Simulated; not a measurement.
# Changed inputs in constrained RPA: NiI2 (1T sheet)

What does U in NiI2 (1T sheet) depend on besides the window?

Program: an electronic-structure code. Level of theory: constrained RPA on PBE, plane waves, PAW. Results are calculated unless marked as measured.

**1. Starting point**

The cell holds 3 atoms: 1 Ni and 2 I. Its edges and angles: a = 3.858 Å, b = 3.858 Å, c = 30.653 Å, α = 90.0°, β = 90.0°, γ = 120.0°. Vacuum lies along c.

The structure was relaxed with PBE. The structure was generated from a model, not taken from a measurement. The runs that relaxed it are not among those shown. The program's search for lower electronic states was switched off, so nothing shows that the state found is the lowest. Spin-orbit coupling is left out unless a step names it. The default PAW set here is soft_2. Its files were made with PBE. The Coulomb interaction is cut off across the vacuum.

**2. Base: Ni eg, bands v1 to c1, 6×6×1 mesh, medium accuracy**

Constrained RPA screens the interaction with every transition except those inside the target bands, which a later many-body model would treat itself.

The input, input.yaml:

```yaml
crystal:
  lattice:
    - [0.0, 2.72826226, 2.72826226]
    - [2.72826226, -2.72826226, 0.0]
    - [17.69777555, 17.69777555, -17.69777555]
  atoms:
    - { symbol: Ni, position: [0.0, 0.0, 0.3168766563] }
    - { symbol: I, position: [0.3333333333, 0.6666666667, 0.3661364787] }
    - { symbol: I, position: [0.6666666667, 0.3333333333, 0.2676168338] }
  periodic: [true, true, false]
kpoints:
  mp_grid: { grid: [6, 6, 1] }
hamiltonian:
  xc: pbe
scf:
  occupations: { method: gaussian, width: 0.08 }
  n_extra_bands: 19
  max_iter: 150
  lower_state_search: "off"
output:
  crpa:
    kmesh: [6, 6, 1]
    target_bands: [v1, c1]
    projections: [{ species: Ni, l: d, shell: 3, orbitals: [dz2, dx2-y2] }]
  local_orbitals:
    kmesh: [12, 12, 1]
    orbitals: [{ species: Ni, l: d, shell: 3, orbitals: [dz2, dx2-y2] }]
    window: { bands: [v1, c1] }
    seedname: lo
```

Run with:

```sh
$ dft run input.yaml --threads 8 --pin off --max-ram 14745MiB --backend cpu --events-out ev --progress --plain --runs-dir out
```

Numbers of over 12 decimals in the logs are rounded to 6 here.

The log of the run:

```text
scf.n_extra_bands = 19 over 26 filled bands (N_el = 52.0): the run solves 45 bands
Engine: dft, aarch64-unknown-linux-gnu
Pseudopotentials: kind: paw
Pseudopotential: Ni, paw, valence charge 18, recommended cutoff 420 eV (normal), Ni.paw
Pseudopotential: I, paw, valence charge 17, recommended cutoff 420 eV (normal), I.paw
Functional definition: PBE
  parameter kappa = 0.804
  parameter beta = 0.066725
  exchange = pbe_x(kappa = kappa, mu = beta*pi^2/3)
  correlation = pbe_c(beta = beta)
Crystal: 3 atoms, lattice volume = 395.196 Å³
Basis set: ecut = 420 eV, 7795 PW (Γ)
Bands: 45, of which v1, the nominal top of the filled ones, is band 26 counted from 1 (25 counted from 0)
Symmetry: 12 space group operations
Space group: P-3m1 (ITA 164), of the structure as read, at distance tolerance 7.3e-5 Å
k-points: 7 of 36
Non-local potential: Ni, projectors of the file, l = 0: 3, l = 1: 2, l = 2: 3, l = 3: 1
Non-local potential: I, projectors of the file, l = 0: 2, l = 1: 2, l = 2: 2, l = 3: 2
PAW form: soft (Blöchl's): semilocal exchange-correlation on the pseudo side does not see the compensation charge
PAW one-centre angular grid: Ni, 590 points (default); XC on 64 Gauss nodes
PAW one-centre angular grid: I, 590 points (default); XC on 64 Gauss nodes
Initial density: superposition of atomic densities (neutral atoms: chi_scale 0, normalization atom), corrected by the library's trained network
Initial wavefunctions: pseudopotential atomic-orbital guess
Functional: x = pbe(κ = 0.804, μ = 0.219515), c = pbe(β = 0.066725)
SCF iter   1: F=—  HF=-20865.594861 eV  |F-HF|=—  |Δ(HF+E_count)|=         —  Δρ=1.25e-3  dr2=4.34e-3  ethr=1.77e-3  ⟨swp⟩=11.1  Hψ=2090  notcnv=0  defer=52
preconditioner: auto → LDOS  [insulator: Δε(μ)=0.092 eV  Ē_g=11.687 eV  σ=0.080 eV  W_gap=0.52  n_scr=48 (ndim 8)  ℏωp=9.2 eV  f_vac=0.772  D(μ)=3.60/eV (n_scr^D=12)  ε∞_Penn≈1.6  β→1.0]
SCF iter   2: F=—  HF=-20865.593363 eV  |F-HF|=—  |Δ(HF+E_count)|=   1.50e-3  Δρ=9.70e-4  dr2=5.45e-3  ethr=8.35e-6  ⟨swp⟩=4.0  Hψ=747  notcnv=0  defer=82
SCF iter   3: F=—  HF=-20865.592136 eV  |F-HF|=—  |Δ(HF+E_count)|=   1.23e-3  Δρ=5.40e-4  dr2=6.86e-4  ethr=8.35e-6  ⟨swp⟩=3.1  Hψ=566  notcnv=0  defer=82
SCF iter   4: F=—  HF=-20865.591960 eV  |F-HF|=—  |Δ(HF+E_count)|=   1.75e-4  Δρ=1.45e-4  dr2=4.49e-5  ethr=1.32e-6  ⟨swp⟩=3.0  Hψ=483  notcnv=0  defer=82
SCF iter   5: F=—  HF=-20865.592030 eV  |F-HF|=—  |Δ(HF+E_count)|=   6.94e-5  Δρ=2.91e-5  dr2=1.96e-6  ethr=8.63e-8  ⟨swp⟩=3.0  Hψ=459  notcnv=0  defer=82
SCF iter   6: F=—  HF=-20865.592030 eV  |F-HF|=—  |Δ(HF+E_count)|=   3.77e-7  Δρ=6.18e-6  dr2=2.31e-7  ethr=3.77e-9  ⟨swp⟩=3.0  Hψ=468  notcnv=0  defer=80
SCF iter   7: F=—  HF=-20865.592030 eV  |F-HF|=—  |Δ(HF+E_count)|=   1.52e-7  Δρ=1.34e-5  dr2=5.16e-7  ethr=1.92e-10  ⟨swp⟩=25.3  Hψ=2539  notcnv=0
SCF iter   8: F=—  HF=-20865.592030 eV  |F-HF|=—  |Δ(HF+E_count)|=   1.34e-7  Δρ=1.17e-5  dr2=3.74e-7  ethr=4.44e-10  ⟨swp⟩=1.0  Hψ=233  notcnv=0
SCF iter   9: F=-20865.592030 eV  HF=-20865.592030 eV  |F-HF|=3.35e-7  |Δ(HF+E_count)|=   2.06e-7  Δρ=3.53e-6  dr2=4.60e-8  ethr=1.92e-10  ⟨swp⟩=7.0  Hψ=1117  notcnv=0
SCF 1 converged in 9 iterations: F = -20865.592030 eV  dr2 = 4.60e-8
[...]
NSCF: frozen V_eff on 22 k-points
NSCF: frozen V_eff on 7 k-points
[...]
cRPA screening: q 1/36
cRPA screening: q 2/36
cRPA screening: q 8/36 (q-point 3)
cRPA screening: q 14/36 (q-point 4)
cRPA screening: q 17/36 (q-point 8)
cRPA screening: q 23/36 (q-point 9)
cRPA screening: q 35/36 (q-point 15)
SCF converged after 9 iterations
Free energy (F): -20865.592030 eV
Harris-Foulkes:  -20865.592030 eV  (|F-HF|=3.35e-7)
Internal energy: -20865.580429 eV  (E = F + TS)
E sigma→0 (E₀):  -20865.586230 eV
Entropy (-TS):   -0.011602 eV (-3.867 meV/atom)
Fermi energy:    -4.874219 eV
--- Per-component energies (eV) ---
  E_band       = -1849.599042
  E_kinetic    = 659.706910
  E_local      = -124804.468719  (includes V_loc(G=0)·N_el)
  E_nonlocal   = 462.425826
  E_hartree    = 61783.080666
  E_xc         = -338.778082
  E_vxc        = -363.690097  (∫ρ·V_xc dr)
  E_paw        = -11268.509649  (= ΣΔE_a)
  E_vpaw       = -1369.699398  (= ΣTr[D̂ρ^β])
  E_aug_tail   = 0.000478  (compensation charges beyond the density's cutoff)
  E_ewald      = 52640.962142
  E_smearing   = -0.011602  (= −TS)
  E_closure    = 0.000000  (closes the sum)
  Σ components = -20865.592030   (vs F -20865.592030, Δ=0.00e0)
--- Band table (eV; the first three rows and the last of 7) ---
  k-point 0: bands = [... 22 lower, -6.1593, -5.8510, -5.8510, -4.3072, -4.3072, -1.2388, -0.4802, -0.4359, ... 15 higher]
  k-point 1: bands = [... 22 lower, -6.3355, -5.8530, -5.8088, -5.0348, -4.4602, -0.5620, -0.2764, -0.1180, ... 15 higher]
  k-point 2: bands = [... 22 lower, -6.4042, -6.0281, -5.9631, -4.9525, -4.5526, -1.5536, 0.0477, 0.4662, ... 15 higher]
  k-point 6: bands = [... 22 lower, -6.2601, -6.0037, -6.0037, -5.0458, -5.0458, -1.0513, 1.0856, 1.0856, ... 15 higher]
  the weakly bound empty levels are not read free of the cell's end (no_gap_told)
--- cRPA (band scheme, projected local orbitals): target bands 26..27 (1-based), 2 Wannier function(s), 6×6×1 mesh, 54 bands' worth read of 59 solved, ecut_chi 136.0 eV, v(q+G=0) probe_charge, pair densities all_electron ---
  χ-basis size per q: N_G = 1394..1463
  window electrons = 2.0000, filled by tetrahedron_uncorrected; constrained ε̄⁻¹(q = 0, 0) head = 0.568592; min gauge Gram eig = 0.3658
  Kanamori averages over each shell's own Wannier functions (sites counted from 0, functions from 1):
    Site 0, 3D, 2 of 5 d orbitals (Wannier functions 1, 2; wannier90's mr 1, 4):
      screened: U = 2.2421 eV, U' = 1.6783 eV, J = 0.2819 eV
      screened, to within: U = 4.8e-3 eV, U' = 4.8e-3 eV, J = 5.0e-4 eV
      bare: V = 11.5906 eV, V' = 10.6496 eV, J = 0.4705 eV
  Hermiticity witness max|P − P†| over intra, direct and exchange elements: 1.07e-14 eV (screened), 6.47e-18 eV (bare)
  Reality witness max|Im| over intra, direct and exchange elements: 6.62e-15 eV (screened), 3.18e-17 eV (bare)
```

Elapsed: 2.6 min, on 8 threads of Arm Neoverse V2, shared host; peak memory 3.2 GiB; 19 min of CPU time.

The column dr2 measures how far the density is from self-consistency, as an energy; F and HF (Harris–Foulkes) agree once it is small.

This step gave:

* U: 2.242 eV
* U prime (inter-orbital): 1.678 eV
* J: 0.2819 eV
* bare V: 11.59 eV
* bare J: 0.4705 eV
* stated bound on U: 0.004799 eV
* U over bare V: 0.1934
* electrons in the window: 2.000
* head of the constrained inverse dielectric matrix: 0.5686
* least eigenvalue of the projection's overlap: 0.3658
* target functions: 2
* bands in the sums: 54
* r.m.s. miss of the model bands: 5.61e-4 eV
* width of the target bands: 0.9087 eV
* weight of the projected orbitals in the window: 0.5233

On the Ni eg shell, screening brings the on-site interaction from 11.6 eV down to U = 2.24 eV.

**3. Changed: 3×3×1 mesh**

Edit input.yaml of step 2 so:

```diff
@@ -21,9 +21,4 @@
   crpa:
-    kmesh: [6, 6, 1]
+    kmesh: [3, 3, 1]
     target_bands: [v1, c1]
     projections: [{ species: Ni, l: d, shell: 3, orbitals: [dz2, dx2-y2] }]
-  local_orbitals:
-    kmesh: [12, 12, 1]
-    orbitals: [{ species: Ni, l: d, shell: 3, orbitals: [dz2, dx2-y2] }]
-    window: { bands: [v1, c1] }
-    seedname: lo
```

The log of the run:

```text
[...]
Crystal: 3 atoms, lattice volume = 395.196 Å³
Basis set: ecut = 420 eV, 7795 PW (Γ)
Bands: 45, of which v1, the nominal top of the filled ones, is band 26 counted from 1 (25 counted from 0)
Symmetry: 12 space group operations
[...]
k-points: 7 of 36
[...]
SCF iter   1: F=—  HF=-20865.594861 eV  |F-HF|=—  |Δ(HF+E_count)|=         —  Δρ=1.25e-3  dr2=4.34e-3  ethr=1.77e-3  ⟨swp⟩=11.1  Hψ=2090  notcnv=0  defer=52
[...]
SCF iter   9: F=-20865.592030 eV  HF=-20865.592030 eV  |F-HF|=3.35e-7  |Δ(HF+E_count)|=   2.06e-7  Δρ=3.53e-6  dr2=4.60e-8  ethr=1.92e-10  ⟨swp⟩=7.0  Hψ=1117  notcnv=0
SCF 1 converged in 9 iterations: F = -20865.592030 eV  dr2 = 4.60e-8
[...]
NSCF: frozen V_eff on 3 k-points
[...]
cRPA screening: q 1/9
cRPA screening: q 2/9
cRPA screening: q 8/9 (q-point 5)
SCF converged after 9 iterations
Free energy (F): -20865.592030 eV
[...]
Internal energy: -20865.580429 eV  (E = F + TS)
E sigma→0 (E₀):  -20865.586230 eV
Entropy (-TS):   -0.011602 eV (-3.867 meV/atom)
Fermi energy:    -4.874219 eV
[...]
--- Band table (eV; the first three rows and the last of 7) ---
  k-point 0: bands = [... 22 lower, -6.1593, -5.8510, -5.8510, -4.3072, -4.3072, -1.2388, -0.4802, -0.4359, ... 15 higher]
  k-point 1: bands = [... 22 lower, -6.3355, -5.8530, -5.8088, -5.0348, -4.4602, -0.5620, -0.2764, -0.1180, ... 15 higher]
  k-point 2: bands = [... 22 lower, -6.4042, -6.0281, -5.9631, -4.9525, -4.5526, -1.5536, 0.0477, 0.4662, ... 15 higher]
  k-point 6: bands = [... 22 lower, -6.2601, -6.0037, -6.0037, -5.0458, -5.0458, -1.0513, 1.0856, 1.0856, ... 15 higher]
  the weakly bound empty levels are not read free of the cell's end (no_gap_told)
[...]
χ-basis size per q: N_G = 1394..1463
[...]
Site 0, 3D, 2 of 5 d orbitals (Wannier functions 1, 2; wannier90's mr 1, 4):
      screened: U = 2.2215 eV, U' = 1.6650 eV, J = 0.2782 eV
      screened, to within: U = 5.3e-3 eV, U' = 5.3e-3 eV, J = 5.7e-4 eV
      bare: V = 11.5083 eV, V' = 10.5869 eV, J = 0.4607 eV
[...]
```

It took 43 s on 8 threads; peak memory 2.9 GiB; 5 min of CPU time.

Numbers from this step:

```
U                                                 : 2.221 eV
U prime (inter-orbital)                           : 1.665 eV
J                                                 : 0.2782 eV
bare V                                            : 11.51 eV
bare J                                            : 0.4607 eV
stated bound on U                                 : 0.005276 eV
U over bare V                                     : 0.1930
electrons in the window                           : 2.000
head of the constrained inverse dielectric matrix : 0.5328
least eigenvalue of the projection's overlap      : 0.3658
target functions                                  : 2
bands in the sums                                 : 54
width of the target bands                         : 0.9087 eV
weight of the projected orbitals in the window    : 0.5233
```

On the Ni eg shell, screening brings the on-site interaction from 11.5 eV down to U = 2.22 eV.

**4. Changed: accuracy low**

Edit input.yaml of step 3 so:

```diff
@@ -21,4 +21,5 @@
   crpa:
-    kmesh: [3, 3, 1]
+    kmesh: [6, 6, 1]
     target_bands: [v1, c1]
     projections: [{ species: Ni, l: d, shell: 3, orbitals: [dz2, dx2-y2] }]
+    accuracy: low
```

The log of the run:

```text
[...]
Crystal: 3 atoms, lattice volume = 395.196 Å³
Basis set: ecut = 420 eV, 7795 PW (Γ)
Bands: 45, of which v1, the nominal top of the filled ones, is band 26 counted from 1 (25 counted from 0)
Symmetry: 12 space group operations
[...]
k-points: 7 of 36
[...]
the weakly bound empty levels are not read free of the cell's end (no_gap_told)
[...]
χ-basis size per q: N_G = 1394..1463
[...]
Site 0, 3D, 2 of 5 d orbitals (Wannier functions 1, 2; wannier90's mr 1, 4):
      screened: U = 2.2402 eV, U' = 1.6799 eV, J = 0.2802 eV
      screened, to within: U = 7.4e-2 eV, U' = 7.4e-2 eV, J = 6.5e-3 eV
      bare: V = 11.5906 eV, V' = 10.6496 eV, J = 0.4705 eV
[...]
[key lines of the parts left out:]
SCF converged after 9 iterations
Free energy (F): -20865.592030 eV
Fermi energy:    -4.874219 eV
```

Wall time 1.9 min (8 threads); peak memory 3.1 GiB.

This step gave:

* U: 2.240 eV
* U prime (inter-orbital): 1.680 eV
* J: 0.2802 eV
* bare V: 11.59 eV
* bare J: 0.4705 eV
* stated bound on U: 0.07355 eV
* U over bare V: 0.1933
* electrons in the window: 2.000
* head of the constrained inverse dielectric matrix: 0.5686
* least eigenvalue of the projection's overlap: 0.3658
* target functions: 2
* bands in the sums: 54
* width of the target bands: 0.9087 eV
* weight of the projected orbitals in the window: 0.5233

On the Ni eg shell, screening brings the on-site interaction from 11.6 eV down to U = 2.24 eV.

**5. Changed: sums over states on smooth products**

Edit input.yaml of step 4 so:

```diff
@@ -24,2 +24,5 @@
     projections: [{ species: Ni, l: d, shell: 3, orbitals: [dz2, dx2-y2] }]
-    accuracy: low
+    accuracy: sum_over_states
+    pair_densities: pseudo
+    n_empty_bands: 52
+    ecut_chi: 136
```

The log of the run:

```text
[...]
Crystal: 3 atoms, lattice volume = 395.196 Å³
Basis set: ecut = 420 eV, 7795 PW (Γ)
Bands: 45, of which v1, the nominal top of the filled ones, is band 26 counted from 1 (25 counted from 0)
Symmetry: 12 space group operations
[...]
k-points: 7 of 36
[...]
χ-basis size per q: N_G = 1394..1463
[...]
U and J over all bands: no bound (output.crpa.accuracy: sum_over_states); those below are of the sums over the bands read on the sphere of ecut_chi alone
[...]
Site 0, 3D, 2 of 5 d orbitals (Wannier functions 1, 2; wannier90's mr 1, 4):
      screened: U = 2.6437 eV, U' = 1.8541 eV, J = 0.3948 eV
      bare: V = 11.5906 eV, V' = 10.6496 eV, J = 0.4705 eV
[...]
[key lines of the parts left out:]
SCF converged after 9 iterations
Free energy (F): -20865.592030 eV
Fermi energy:    -4.874219 eV
```

Wall time 15 s (8 threads); peak memory 1.3 GiB; 1.7 min of CPU time.

This variant gives U = 2.64 eV against 2.24 eV. It is a finite sum over empty states with no bound on its error and stays out of the table below.

[end of part 1 of 2]

[Paths, hosts, dates, memory and timing lines, banners, echoed tables and standing remarks are left out of the program output.]

[Logs are printed without paths, hosts, clocks, repeated set-up lines and the standing remarks that a program may print on its own settings, such as how far it seeks lower states.]

[Runs of the session that timed out or met a known fault of the program may be left out.]

[Hosts, paths, dates, database ids (printed as entryN), source tags and the programs' standing remarks are cut or masked in the printed files.]
